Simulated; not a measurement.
## 1T-ZrSSe bilayer, AA: dipole of the cell against applied field, fitted and tested on a withheld row

System: 1T-ZrSSe bilayer, AA, 2 Se, 2 Zr and 2 S in the cell. Cell as run: a = 3.637, b = 3.637, c = 26.778 Å, angles 90.0, 90.0, 120.0°, 6 atoms. From the study “1T-ZrSSe bilayer (AA) in a perpendicular field”.

Method: plane-wave DFT, PBEsol-D3(BJ), built-in PAW; response to a field along the normal, atoms held. The program's warnings: xc potential rough in thin density. Semilocal functionals give gaps that are too small, and excitons are not included. The field series itself is without spin-orbit coupling.

Computed values, one withheld:

```tsv
applied field (V/Å)	dipole of the cell (e·Å)
-0.05	-0.0305
0	0.0015
0.05	?
0.1	0.0657
0.2	0.1300
0.3	0.1943
```

**Question.** What dipole of the cell should the row at applied field = 0.05 V/Å hold? Fit a suitable law to the other rows.

**Law.** In a weak field the induced dipole is proportional to the field, so the points should lie on a straight line whose intercept is the permanent dipole. In symbols, p = c0 + c1 F, with dipole of the cell in e·Å.

**Fit.** Least squares on 5 rows: the means are 0.11 for F and 0.0722 for the value; the sums about the means are Sxx = 0.082 and Sxy = 0.052675. So c1 = Sxy/Sxx = 0.642378 and c0 = 0.0722 − c1 × 0.11 = 0.0015384.

```tsv
applied field (V/Å)	computed	fit	computed − fit
-0.05	-0.0305	-0.03058	0.00008
0	0.0015	0.00154	-0.00004
0.1	0.0657	0.06578	-0.00008
0.2	0.1300	0.13001	-0.00001
0.3	0.1943	0.19425	0.00005
```

The slope, 0.642 e Å²/V, is the response of the cell; times 14.40 eV Å it is a polarisability volume α of 9.25 Å³. Over the cell's area of 11.45 Å², 4πα/A = 10.1 Å, which in a slab model is d (1 − 1/ε).

**Prediction.** At applied field = 0.05 V/Å the law predicts 0.03366 e·Å. The computed value is 0.0336 e·Å, within one unit of its last digit of the prediction. The row lies between fitted rows, so this is an interpolation. The miss is of the size of the rounding of the printed values.

Measured cost of this study's runs, whether or not they are used above (PBEsol-D3(BJ), ZrSeS, 6 atoms, k-mesh 12×12×1, cutoff 420 eV), all on 4 threads of Intel Xeon Platinum 8559C (Emerald Rapids), shared host:

| run | runs | wall time |
| --- | --- | --- |
| SCF, bands and DOS | 2 | 20 to 21 s each |
| SCF and bands | 4 | 7.8 to 8.6 s each |

[Logs are printed without paths, hosts, clocks, repeated set-up lines and the standing remarks that a program may print on its own settings, such as how far it seeks lower states.]

[Hosts, paths, dates, database ids (printed as entryN), source tags and the programs' standing remarks are cut or masked in the printed files.]

[Maps of the electrostatic potential energy from the program leave out the sawtooth potential of an applied field or a dipole correction, so their vacuum need not be flat; planar profiles and work functions include it.]
